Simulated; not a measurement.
# Simulated STM of Ni monolayer on Cu(100), started ferromagnetic

What would an STM show on Ni monolayer on Cu(100), started ferromagnetic at several biases?

Main program and level: unnamed code; plane-wave DFT, PBE, built-in PAW, in the first sound run; inputs show where later runs differ.

## (1) Set-up

The cell holds 10 atoms: 8 Cu and 2 Ni. Its edges and angles: a = 3.610 Å, b = 3.610 Å, c = 24.154 Å, α = 90.0°, β = 90.0°, γ = 90.0°. Vacuum lies along c.

## (2) Relaxation

The structure is relaxed first, because levels and dipoles at a surface follow the positions of the outer atoms.

Input file input.yaml:

```yaml
crystal:
  lattice:
    - [3.61, 0.0, 0.0]
    - [0.0, 3.61, 0.0]
    - [0.0, 0.0, 24.1543636364]
  atoms:
    - { symbol: Cu, position: [0.0, 0.0, 0.3519032887] }
    - { symbol: Cu, position: [0.5, 0.5, 0.3519032887] }
    - { symbol: Cu, position: [0.0, 0.5, 0.4266309871] }
    - { symbol: Cu, position: [0.5, 0.0, 0.4266309871] }
    - { symbol: Cu, position: [0.0, 0.0, 0.5013586854] }
    - { symbol: Cu, position: [0.5, 0.5, 0.5013586854] }
    - { symbol: Cu, position: [0.0, 0.5, 0.5760863838] }
    - { symbol: Cu, position: [0.5, 0.0, 0.5760863838] }
    - { symbol: Ni, position: [0.0, 0.0, 0.6480967113], spin: 3.0 }
    - { symbol: Ni, position: [0.5, 0.5, 0.6480967113], spin: 3.0 }
magnetization:
  spin_polarized: true
kpoints:
  mp_grid: { grid: [8, 8, 1] }
hamiltonian:
  xc: pbe
scf:
  occupations: { method: fermi_dirac, width: 0.1 }
  convergence: { dr2_threshold: 1.0e-08 }
efield:
  axis: 3
  dipole_correction: true
  ramp_position: 0.97
  ramp_width: 0.06
relax:
  f_tol: 0.015
  max_steps: 90
  constraints: [{ sites: [0, 1, 2, 3] }]
output:
  write_potential: true
  write_density: true
  volumetric_format: npy
```

Command:

```bash
$ dft run input.yaml --threads 4 --pin off --max-ram 6144MiB --backend cpu --events-out ev --progress --plain --runs-dir out
```

Numbers of over 12 decimals in the logs are rounded to 6 here.

What it wrote:

```text
Warning: where an SCF of this run starts from atoms to list the orders of its open shells, Ni (sites 8, 9, from 0) starts with 2.00 μB on its 3d shell, in the place of the 3.00 μB that the deck gives it: its open shells can hold no more by Hund's first rule. To start from spheres of the given moment, type scf.initial_density.shell_occupations: []
Engine: dft, x86_64-unknown-linux-gnu
Pseudopotentials: kind: paw
Pseudopotential: Cu, paw, valence charge 19, recommended cutoff 420 eV (normal), Cu.paw
Pseudopotential: Ni, paw, valence charge 18, recommended cutoff 420 eV (normal), Ni.paw
Functional definition: PBE
  parameter kappa = 0.804
  parameter beta = 0.066725
  exchange = pbe_x(kappa = kappa, mu = beta*pi^2/3)
  correlation = pbe_c(beta = beta)
Crystal: 10 atoms, lattice volume = 314.782 Å³
Basis set: ecut = 420 eV, 6145 PW (Γ), exchange–correlation on 50×50×324 points (8 copies of the dense FFT grid, shifted against one another)
Bands: 117, of which v1, the nominal top of the filled ones, is band 94 counted from 1 (93 counted from 0)
Symmetry: 16 space group operations
k-points: 15 of 64
Non-local potential: Cu, projectors of the file, l = 0: 3, l = 1: 2, l = 2: 3, l = 3: 1
Non-local potential: Ni, projectors of the file, l = 0: 3, l = 1: 2, l = 2: 3, l = 3: 1
PAW form: soft (Blöchl's): semilocal exchange-correlation on the pseudo side does not see the compensation charge
PAW one-centre angular grid: Cu, 590 points (default); XC on 64 Gauss nodes
PAW one-centre angular grid: Ni, 590 points (default); XC on 64 Gauss nodes
Initial density: superposition of atomic densities (neutral atoms: chi_scale 0, normalization atom)
Starting moments: Σ|m| = 6 μB on 2 of 10 sites
Initial wavefunctions: pseudopotential atomic-orbital guess
Functional: x = pbe(κ = 0.804, μ = 0.219515), c = pbe(β = 0.066725)
SCF iter   1: F=—  HF=-64681.324569 eV  |F-HF|=—  |Δ(HF+E_count)|=         —  Δρ=9.54e-2 (↑8.19e-2 ↓9.54e-2)  dr2=8.94e1  dr2_m=2.77e0  M=1.973 μB ∫|m|=2.315 μB  β_m=0.59  ethr=3.10e-3  p=0.000 e·Å  D=1.09e-6 V/Å  ΔV_dip=-0.00 eV  dr2_dipole=1.34e1  V_vac-E_F(+/−)=4.69/4.69 eV  ⟨swp⟩=8.1  Hψ=15363  notcnv=0  defer=113
Mixer restart at iter 1: flushing history
efield: sawtooth ramp at fractional position 0.9700 (set: `efield.ramp_position`, or a place that a band, a saddle search or an elastic batch's reference lends), width 0.0600; the density the first Hamiltonian is built on has a dipole p = 0.000 e·Å; the dipole correction subtracts the counter field D = 1.09e-6 V/Å, which shifts the + side's vacuum level by -0.00 eV against the − side's; the planar-averaged density in the ramp window peaks in size at 3.6e-5 e/Å³
preconditioner: auto → LDOS  [metal: Δε(μ)=0.010 eV  Ē_g=7.952 eV  σ=0.100 eV  W_gap=0.03  n_scr=82 (ndim 8)  ℏωp=21.8 eV  f_vac=0.577  D(μ)=11.40/eV (n_scr^D=98)]
spin=Collinear: LDOS preconditioning applied to the charge; magnetization (m = ρ↑ − ρ↓) channel mixes plain (no charge-response kernel on spin).
SCF iter   2: F=—  HF=-64675.490717 eV  |F-HF|=—  |Δ(HF+E_count)|=    5.83e0  Δρ=4.12e-2 (↑1.27e-2 ↓4.12e-2)  dr2=2.63e1  dr2_m=7.21e-1  M=1.776 μB ∫|m|=2.159 μB  β_m=0.31  ethr=3.10e-3  p=0.010 e·Å  D=5.76e-3 V/Å  ΔV_dip=-0.14 eV  dr2_dipole=7.48e0  V_vac-E_F(+/−)=4.56/4.70 eV  ⟨swp⟩=3.0  Hψ=8511  notcnv=0  defer=348
density mixer auto → msr1: a metal under ldos (density of states about μ 1.54 of a free-electron gas's, 82 screened modes)
SCF iter   3: F=—  HF=-64675.996390 eV  |F-HF|=—  |Δ(HF+E_count)|=   5.06e-1  Δρ=3.39e-2 (↑2.02e-2 ↓3.39e-2)  dr2=1.87e1  dr2_m=3.74e-1  M=1.691 μB ∫|m|=2.120 μB  β_m=0.36  ethr=3.10e-3  p=-0.007 e·Å  D=-3.88e-3 V/Å  ΔV_dip=0.09 eV  dr2_dipole=3.97e0  V_vac-E_F(+/−)=4.47/4.37 eV  ⟨swp⟩=2.0  Hψ=5689  notcnv=0  defer=368
SCF iter   4: F=—  HF=-64677.189660 eV  |F-HF|=—  |Δ(HF+E_count)|=    1.19e0  Δρ=6.81e-3 (↑5.73e-3 ↓6.81e-3)  dr2=1.88e0  dr2_m=6.91e-3  M=1.402 μB ∫|m|=1.787 μB  β_m=0.44  ethr=3.10e-3  p=-0.030 e·Å  D=-1.72e-2 V/Å  ΔV_dip=0.41 eV  dr2_dipole=2.59e-1  V_vac-E_F(+/−)=4.52/4.11 eV  ⟨swp⟩=2.0  Hψ=4898  notcnv=0  defer=374
SCF iter   5: F=—  HF=-64677.634893 eV  |F-HF|=—  |Δ(HF+E_count)|=   4.45e-1  Δρ=7.88e-3 (↑6.83e-3 ↓7.88e-3)  dr2=4.23e-1  dr2_m=4.73e-3  M=1.310 μB ∫|m|=1.587 μB  β_m=0.42  ethr=1.00e-3  p=-0.028 e·Å  D=-1.63e-2 V/Å  ΔV_dip=0.39 eV  dr2_dipole=1.71e-4  V_vac-E_F(+/−)=4.86/4.46 eV  ⟨swp⟩=2.2  Hψ=5133  notcnv=0  defer=358
SCF iter   6: F=—  HF=-64677.688490 eV  |F-HF|=—  |Δ(HF+E_count)|=   5.36e-2  Δρ=3.17e-3 (↑2.88e-3 ↓3.17e-3)  dr2=8.76e-2  dr2_m=5.83e-3  M=1.290 μB ∫|m|=1.519 μB  β_m=0.52  ethr=2.25e-4  p=-0.029 e·Å  D=-1.67e-2 V/Å  ΔV_dip=0.40 eV  dr2_dipole=2.27e-3  V_vac-E_F(+/−)=4.93/4.53 eV  ⟨swp⟩=2.0  Hψ=5553  notcnv=0  defer=354
SCF iter   7: F=—  HF=-64677.707825 eV  |F-HF|=—  |Δ(HF+E_count)|=         —  Δρ=3.49e-3 (↑3.35e-3 ↓3.49e-3)  dr2=3.05e-2  dr2_m=2.57e-2  M=1.221 μB ∫|m|=1.408 μB  β_m=0.52  ethr=4.66e-5  p=-0.024 e·Å  D=-1.37e-2 V/Å  ΔV_dip=0.33 eV  dr2_dipole=4.53e-3  V_vac-E_F(+/−)=4.92/4.59 eV  ⟨swp⟩=2.1  Hψ=5637  notcnv=0  defer=344
SCF iter   8: F=—  HF=-64677.709662 eV  |F-HF|=—  |Δ(HF+E_count)|=   1.84e-3  Δρ=2.56e-3 (↑1.80e-3 ↓2.56e-3)  dr2=1.38e-2  dr2_m=1.13e-2  M=1.178 μB ∫|m|=1.338 μB  β_m=0.73  ethr=1.62e-5  p=-0.025 e·Å  D=-1.46e-2 V/Å  ΔV_dip=0.35 eV  dr2_dipole=1.88e-3  V_vac-E_F(+/−)=4.92/4.56 eV  ⟨swp⟩=2.0  Hψ=5489  notcnv=0  defer=344
SCF iter   9: F=—  HF=-64677.716560 eV  |F-HF|=—  |Δ(HF+E_count)|=   6.90e-3  Δρ=2.34e-3 (↑2.34e-3 ↓2.16e-3)  dr2=3.64e-2  dr2_m=2.19e-4  M=1.180 μB ∫|m|=1.327 μB  β_m=0.56  ethr=7.36e-6  p=-0.021 e·Å  D=-1.22e-2 V/Å  ΔV_dip=0.30 eV  dr2_dipole=1.09e-7  V_vac-E_F(+/−)=4.89/4.59 eV  ⟨swp⟩=2.2  Hψ=6474  notcnv=0  defer=344
SCF iter  10: F=—  HF=-64677.708817 eV  |F-HF|=—  |Δ(HF+E_count)|=   7.74e-3  Δρ=3.78e-4 (↑3.78e-4 ↓3.77e-4)  dr2=1.48e-3  dr2_m=2.06e-5  M=1.158 μB ∫|m|=1.296 μB  β_m=0.48  ethr=7.36e-6  p=-0.024 e·Å  D=-1.36e-2 V/Å  ΔV_dip=0.33 eV  dr2_dipole=1.56e-4  V_vac-E_F(+/−)=4.89/4.56 eV  ⟨swp⟩=2.3  Hψ=6517  notcnv=0  defer=344
SCF iter  11: F=—  HF=-64677.708844 eV  |F-HF|=—  |Δ(HF+E_count)|=   2.67e-5  Δρ=1.82e-4 (↑1.41e-4 ↓1.82e-4)  dr2=2.99e-4  dr2_m=1.86e-5  M=1.158 μB ∫|m|=1.296 μB  β_m=0.57  ethr=7.85e-7  p=-0.024 e·Å  D=-1.37e-2 V/Å  ΔV_dip=0.33 eV  dr2_dipole=2.92e-5  V_vac-E_F(+/−)=4.89/4.56 eV  ⟨swp⟩=2.3  Hψ=5075  notcnv=0  defer=344
[...]
SCF iter   6: F=—  HF=-64677.716671 eV  |F-HF|=—  |Δ(HF+E_count)|=   1.79e-5  Δρ=5.15e-5 (↑3.34e-5 ↓5.15e-5)  dr2=2.41e-5  dr2_m=2.46e-6  M=1.161 μB ∫|m|=1.299 μB  β_m=0.48  ethr=4.97e-8  p=-0.025 e·Å  D=-1.41e-2 V/Å  ΔV_dip=0.34 eV  dr2_dipole=1.15e-5  V_vac-E_F(+/−)=4.90/4.56 eV  ⟨swp⟩=2.2  Hψ=4896  notcnv=0  defer=348
SCF iter   7: F=—  HF=-64677.716683 eV  |F-HF|=—  |Δ(HF+E_count)|=   1.24e-5  Δρ=4.59e-5 (↑4.59e-5 ↓3.33e-5)  dr2=9.35e-6  dr2_m=2.77e-6  M=1.160 μB ∫|m|=1.298 μB  β_m=0.49  ethr=1.28e-8  p=-0.024 e·Å  D=-1.40e-2 V/Å  ΔV_dip=0.34 eV  dr2_dipole=2.38e-6  V_vac-E_F(+/−)=4.89/4.56 eV  ⟨swp⟩=2.0  Hψ=5644  notcnv=0  defer=346
SCF iter   8: F=—  HF=-64677.716686 eV  |F-HF|=—  |Δ(HF+E_count)|=   3.36e-6  Δρ=2.87e-5 (↑2.87e-5 ↓2.68e-5)  dr2=2.81e-6  dr2_m=1.25e-6  M=1.159 μB ∫|m|=1.297 μB  β_m=0.58  ethr=4.97e-9  p=-0.024 e·Å  D=-1.40e-2 V/Å  ΔV_dip=0.34 eV  dr2_dipole=4.89e-8  V_vac-E_F(+/−)=4.89/4.56 eV  ⟨swp⟩=2.0  Hψ=5065  notcnv=0  defer=346
SCF iter   9: F=—  HF=-64677.716687 eV  |F-HF|=—  |Δ(HF+E_count)|=   6.40e-7  Δρ=2.33e-5 (↑1.61e-5 ↓2.33e-5)  dr2=1.42e-6  dr2_m=6.25e-7  M=1.158 μB ∫|m|=1.296 μB  β_m=0.60  ethr=1.49e-9  p=-0.024 e·Å  D=-1.40e-2 V/Å  ΔV_dip=0.34 eV  dr2_dipole=4.58e-8  V_vac-E_F(+/−)=4.89/4.56 eV  ⟨swp⟩=2.3  Hψ=5511  notcnv=0  defer=346
SCF iter  10: F=—  HF=-64677.716687 eV  |F-HF|=—  |Δ(HF+E_count)|=   1.82e-7  Δρ=1.71e-5 (↑1.71e-5 ↓1.60e-5)  dr2=2.33e-6  dr2_m=1.41e-7  M=1.158 μB ∫|m|=1.296 μB  β_m=0.49  ethr=7.57e-10  p=-0.024 e·Å  D=-1.39e-2 V/Å  ΔV_dip=0.34 eV  dr2_dipole=3.44e-7  V_vac-E_F(+/−)=4.89/4.56 eV  ⟨swp⟩=2.2  Hψ=6377  notcnv=0  defer=346
SCF iter  11: F=—  HF=-64677.716687 eV  |F-HF|=—  |Δ(HF+E_count)|=   1.62e-7  Δρ=6.84e-6 (↑6.84e-6 ↓5.11e-6)  dr2=4.20e-7  dr2_m=2.16e-8  M=1.158 μB ∫|m|=1.296 μB  β_m=0.43  ethr=7.57e-10  p=-0.024 e·Å  D=-1.39e-2 V/Å  ΔV_dip=0.34 eV  dr2_dipole=1.16e-7  V_vac-E_F(+/−)=4.89/4.56 eV  ⟨swp⟩=2.0  Hψ=4900  notcnv=0  defer=346
SCF iter  12: F=—  HF=-64677.716687 eV  |F-HF|=—  |Δ(HF+E_count)|=   3.96e-8  Δρ=3.28e-6 (↑3.20e-6 ↓3.28e-6)  dr2=7.42e-8  dr2_m=7.04e-9  M=1.158 μB ∫|m|=1.296 μB  β_m=0.38  ethr=2.23e-10  p=-0.024 e·Å  D=-1.40e-2 V/Å  ΔV_dip=0.34 eV  dr2_dipole=8.36e-9  V_vac-E_F(+/−)=4.89/4.56 eV  ⟨swp⟩=2.0  Hψ=5009  notcnv=0  defer=346
SCF iter  13: F=-64677.716687 eV  HF=-64677.716687 eV  |F-HF|=4.81e-8  |Δ(HF+E_count)|=   5.66e-8  Δρ=1.19e-6 (↑9.63e-7 ↓1.19e-6)  dr2=3.65e-9  dr2_m=1.68e-9  M=1.158 μB ∫|m|=1.296 μB  ethr=5.32e-12  p=-0.024 e·Å  D=-1.40e-2 V/Å  ΔV_dip=0.34 eV  dr2_dipole=8.14e-11  V_vac-E_F(+/−)=4.89/4.56 eV  ⟨swp⟩=7.4  Hψ=23629  notcnv=0
SCF 3 converged in 13 iterations: F = -64677.716687 eV  dr2 = 3.65e-9
relax step   3: F+E_penalty+E_count = -64677.71668727 eV  Δ(F+E_penalty+E_count) = -2.967e-3 eV  max|allowed force component| = 3.175e-3 eV/Å  Δτ_max = 0.0364 Å  (13 SCF iters, accepted)
NSCF: frozen V_eff on 15 k-points
the band table was solved once a step of the walk had ended and its energy, with any forces and stress, was formed, with the checks that follow a solve (18671 applications of the Hamiltonian). They found nothing against the state; the energy, forces and stress were not computed again (output.eigenvalues in the input reference)
solved again in the potential of the output density, not every published eigenvalue holds within its bar: in spin ↑, 32 eigenvalues moved, the lowest at band 102; the one that moved furthest (k=3, band 115), published at 13.070 eV, moved by -0.0042 eV, against a bar of 0.0032 eV; in spin ↓, 31 eigenvalues moved, the lowest at band 102; the one that moved furthest (k=3, band 115), published at 13.070 eV, moved by -0.0 [...]
WARN: The output density's exchange-correlation potential varies sharply where the density is thin. Do not read a vacuum level from v_tot or v_xc, or from such a field of the output density. On a cell that repeats whose density bears no net charge and no dipole along the vacuum's axis use v_es (v_loc + v_h of the components); under efield.dipole_correction with no amplitude use v_es + v_field, which holds any externa [...]
SCF converged after 13 iterations
Magnetization: 1.1579 μB (94.5789 up, 93.4211 down)
Absolute magnetization: 1.3004 μB (∫|ρ↑−ρ↓|, with the PAW one-centre terms)
Spin contamination: 0.0765 ħ² per cell (⟨S²⟩ above its minimum at these occupations)
Per-site moments (μB) at R_I (Å): [(0.00219751, 1.052970), (0.00219751, 1.052970), (0.00357331, 1.052970), (0.00357331, 1.052970), (-0.000995056, 1.052970), (-0.000995056, 1.052970), (0.019015, 1.030499), (0.019015, 1.030499), (0.574613, 1.030499), (0.574613, 1.030499)]
Free energy (F): -64677.716687 eV
Harris-Foulkes:  -64677.716687 eV  (|F-HF|=4.81e-8)
Internal energy: -64677.446282 eV  (E = F + TS)
E sigma→0 (E₀):  -64677.581485 eV
Entropy (-TS):   -0.270405 eV (-27.040 meV/atom)
Fermi energy:    3.334106 eV
Dipole field:    D = -0.013966 V/Å  (p = -0.024295 e·Å, saw-weighted, corrected)
Work function:   Φ+ = 4.8932 eV   Φ− = 4.5558 eV
Levels:          The Fermi level and band energies are counted from a zero that moves with the ramp; work functions are not
--- Per-component energies (eV) ---
  E_band       = -5966.610694
  E_kinetic    = 2959.716645
  E_local      = -435933.412039  (includes V_loc(G=0)·N_el)
  E_nonlocal   = 4408.557345
  E_hartree    = 214213.281253
  E_xc         = -878.260337
  E_vxc        = -1132.503302  (∫ρ·V_xc dr)
  E_paw        = -16578.869187  (= ΣΔE_a)
  E_vpaw       = -4695.546900  (= ΣTr[D̂ρ^β])
  E_aug_tail   = 0.003206  (compensation charges beyond the density's cutoff)
  E_efield     = 0.000170  (sawtooth field / dipole correction)
  E_vefield    = 0.020431  (∫n·V_field dr)
  E_ewald      = 167131.536660
  E_smearing   = -0.270405  (= −TS)
  E_closure    = -0.000000  (closes the sum)
  Σ components = -64677.716687   (vs F -64677.716687, Δ=0.00e0)
--- Forces (eV/Å), atoms counted from 1 ---
  atom   1  Cu    -0.00000000    -0.00000000     0.11905414
  atom   2  Cu    -0.00000000     0.00000000     0.11905414
  atom   3  Cu     0.00000000     0.00000000    -0.11998820
  atom   4  Cu     0.00000000     0.00000000    -0.11998820
  atom   5  Cu     0.00000000    -0.00000000    -0.00083974
  atom   6  Cu     0.00000000    -0.00000000    -0.00083974
  atom   7  Cu    -0.00000000     0.00000000     0.00317517
  atom   8  Cu     0.00000000    -0.00000000     0.00317517
  atom   9  Ni    -0.00000000     0.00000000    -0.00140613
  atom  10  Ni    -0.00000000     0.00000000    -0.00140613
  max |Σ_I F_I| component: 9.51e-6 eV/Å
--- Band table (eV; the first three rows and the last of 30) ---
  k-point 0 ↑: bands = [... 90 lower, 2.7118, 2.7709, 2.7715, 3.3321, 3.4511, 4.7628, 5.7294, 5.7294, ... 19 higher]
  k-point 1 ↑: bands = [... 90 lower, 2.6927, 2.7288, 2.7359, 3.1560, 3.8216, 4.6719, 5.1645, 6.1441, ... 19 higher]
  k-point 2 ↑: bands = [... 90 lower, 2.6277, 2.6404, 2.7806, 2.8861, 3.0843, 4.3364, 4.6154, 5.9767, ... 19 higher]
  k-point 14 ↓: bands = [... 90 lower, 3.1036, 3.1036, 3.3480, 3.3480, 3.3483, 3.3483, 3.7509, 3.7509, ... 19 higher]
--- Relaxed structure (3 steps of the walk, 3 accepted, 0 SCFs on fresh bases) ---
  F+E_penalty+E_count = -64677.71668727 eV   max|allowed force component| = 3.175e-3 eV/Å
  atoms:
    - { symbol: Cu, position: [0.0, 0.0, 0.351903] }
    - { symbol: Cu, position: [0.5, 0.5, 0.351903] }
    - { symbol: Cu, position: [0.0, 0.5, 0.4266309871] }
    - { symbol: Cu, position: [0.5, 0.0, 0.4266309871] }
    - { symbol: Cu, position: [0, 0, 0.502406] }
    - { symbol: Cu, position: [0.5, 0.5, 0.502406] }
    - { symbol: Cu, position: [0, 0.5, 0.578510] }
    - { symbol: Cu, position: [0.5, 0, 0.578510] }
    - { symbol: Ni, position: [0, 0, 0.650013] }
    - { symbol: Ni, position: [0.5, 0.5, 0.650013] }
```

Wall time 71 s (4 threads of Intel Xeon 6975P-C (Granite Rapids), shared host); peak memory 1.5 GiB.

Relaxation path:

```tsv
step	energy less that of the first step (eV)	largest force component (eV/Å)
1	0.0000	0.1805
2	-0.0046	0.1141
3	-0.0076	0.0032
```

Forces are held to the 16 operations that the run works with; a distortion that breaks them can't arise in this run.

The atoms that moved most (Å):

```tsv
atom	dx	dy	dz	length
Cu7	0.000	0.000	0.059	0.059
Cu8	0.000	0.000	0.059	0.059
Ni10	0.000	0.000	0.046	0.046
Ni9	0.000	0.000	0.046	0.046
Cu5	0.000	0.000	0.025	0.025
Cu6	0.000	0.000	0.025	0.025
```

The relaxed structure:

```cif
data_structure
_symmetry_space_group_name_H-M 'P 1'
_symmetry_Int_Tables_number 1
_cell_length_a 3.6100
_cell_length_b 3.6100
_cell_length_c 24.1544
_cell_angle_alpha 90.000
_cell_angle_beta 90.000
_cell_angle_gamma 90.000
_cell_volume 314.78
loop_
_atom_site_label
_atom_site_type_symbol
_atom_site_fract_x
_atom_site_fract_y
_atom_site_fract_z
_atom_site_occupancy
Cu1 Cu 0.00000 0.00000 0.35190 1
Cu2 Cu 0.50000 0.50000 0.35190 1
Cu3 Cu 0.00000 0.50000 0.42663 1
Cu4 Cu 0.50000 0.00000 0.42663 1
Cu5 Cu 0.00000 0.00000 0.50241 1
Cu6 Cu 0.50000 0.50000 0.50241 1
Cu7 Cu 0.00000 0.50000 0.57851 1
Cu8 Cu 0.50000 0.00000 0.57851 1
Ni9 Ni 0.00000 0.00000 0.65001 1
Ni10 Ni 0.50000 0.50000 0.65001 1
```

Numbers from this step:

```yaml
energy_at_zero_smearing: -64677.5815 eV
total_moment: 1.158 μB
work_function_upper_face: 4.893 eV
work_function_lower_face: 4.556 eV
dipole_along_the_normal: -0.02430 e·Å
step_between_the_vacuum_levels: 0.3374 eV
```

Site moment by atom:

```tsv
atom	site moment (μB)
Cu1	0.002
Cu2	0.002
Cu3	0.004
Cu4	0.004
Cu5	-0.001
Cu6	-0.001
Cu7	0.019
Cu8	0.019
Ni9	0.575
Ni10	0.575
```

The relaxation took 3 steps and lowered the energy by 0.0076 eV; the largest force on the free atoms ends at 0.0032 eV/Å.

The work function of the upper face is 4.89 eV.

(Part 1 of 3 ends here.)

[Logs are printed without paths, hosts, clocks, repeated set-up lines and the standing remarks that a program may print on its own settings, such as how far it seeks lower states.]

[Hosts, paths, dates, database ids (printed as entryN), source tags and the programs' standing remarks are cut or masked in the printed files.]
